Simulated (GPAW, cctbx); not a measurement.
# By hand: from a DFT structure factor to an extinction distance in MnI2

MnI2, P-3m1 (no. 164), a = 4.1842 Å, b = 4.1842 Å, c = 7.6964 Å, α = 90.00°, β = 90.00°, γ = 120.00°.

```
atom  mult.    x    y       z
  I1      2  1/3  2/3  0.2135
 Mn1      1    0    0       0
```

The structure was built from the CdI2 structure type, with a starting volume within about 10 % of a database entry's, and then relaxed; it need not be the stable form.

A DFT run (GPAW, PBE, 450 eV, 5×5×3 k-points (along the axes of the calculation cell), Fermi–Dirac width 0.05 eV, spin-polarised) gives the static X-ray structure factor of 001 as 47.173 e for the conventional cell; superposed free atoms give 47.137 e. **Problem.** Find the Fourier component V of the crystal potential and the two-beam extinction distance at 120 kV in both cases, then the holographic phase shift per nanometre.

### 1. Geometry

The cell volume is Ω = 116.69 Å³ and d(001) = 7.6964 Å, so g = 1/d = 0.1299 Å⁻¹.

### 2. The nuclei

Electrons feel nuclei as well as electrons, so the nuclear charges are summed with the same phases.

Phase sums Σ exp(2πi h·x), turned so that the total is real and positive: I +0.454, Mn +1.000. Then F_Z = 53 × (+0.454) + 25 × (+1.000) = 49.08 e. The electron term has the same sign for this reflection.

### 3. Mott–Bethe

Poisson's equation, term by term, gives V = (e/4πε₀)(F_Z − F)/(πΩg²), with e/4πε₀ = 14.3996 V Å.

The prefactor is 14.3996 × 7.6964²/(π × 116.69) = 2.32662 V per electron. Free atoms: (49.08 − 47.137) × 2.32662 = 4.509 V. Crystal: (49.08 − 47.173) × 2.32662 = 4.425 V. F changes by +0.08 % and V by -1.9 %: the same 0.04 e is measured against F_Z − F = 1.9 e in place of F = 47.1 e.

### 4. Extinction distance

In the two-beam case ξ = 1/(λU) with U = 2γm₀eV/h², that is ξ = 150.41 V Å²/(γλV).

At 120 kV, λ = 0.03349 Å and γ = 1.2348. Free atoms: ξ = 807 Å. Crystal: ξ = 822 Å. The thickness fringes go as sin²(πt/ξ), so the two patterns slip by a quarter of a period when t|1/ξ₁ − 1/ξ₀| = 1/4, at t ≈ 1086 nm, thicker than usual samples. Thermal motion, absorption and many-beam coupling, left out here, change a real pattern.

### 5. Phase shift

A slab run (normal [001], unrelaxed) gives a mean inner potential of 11.63 V; free atoms give 11.86 V. The phase shift is φ = C_E V₀ t, with C_E = (2π/λE)(E + m₀c²)/(E + 2m₀c²).

C_E = 8.638 × 10⁻³ rad/(V nm). The shift is 0.1005 rad/nm in the crystal and 0.1025 rad/nm for free atoms. A sample 50 nm thick gives φ = 5.02 rad; read with the free-atom value it would seem 49.0 nm thick.

### 6. Answer

V(001) is 4.43 V against 4.51 V, and ξ is 822 against 807 Å. The phase shift is 0.100 rad/nm, and free atoms would misjudge a thickness by -2 %. Limits: static atoms, two beams; a ferromagnetic start is the only order tried, and the real ground state may be antiferromagnetic or insulating.

Measured cost of this study's runs, whether or not they are used above (MnI2), all on 1 thread of Intel Xeon at 2.80GHz (Skylake/Cascade Lake), shared host:

| program | run | level | atoms | k-mesh | cutoff | wall time |
| --- | --- | --- | --- | --- | --- | --- |
| GPAW | relaxation | PBE, spin-polarised | 3 | 4×4×2 | 570 eV | 11 min |
| GPAW | SCF and density | PBE, spin-polarised | 3 | 5×5×3 | 450 eV | 53 s |
| cctbx | structure factors | – | – | – | – | 0.89 s |
| GPAW | slab of the crystal | PBE, spin-polarised | – | 4×3×1 | 450 eV | 13 min |

Each time is that of one step. Some steps read the files of earlier runs, which need not all be listed here.

[Outputs are excerpts: Python notices, other lines and further rows are left out; steps that failed or that the build refused (PBEsol, TPSS) are not shown.]

[Logs are printed without paths, hosts, clocks, repeated set-up lines and the standing remarks that a program may print on its own settings, such as how far it seeks lower states.]
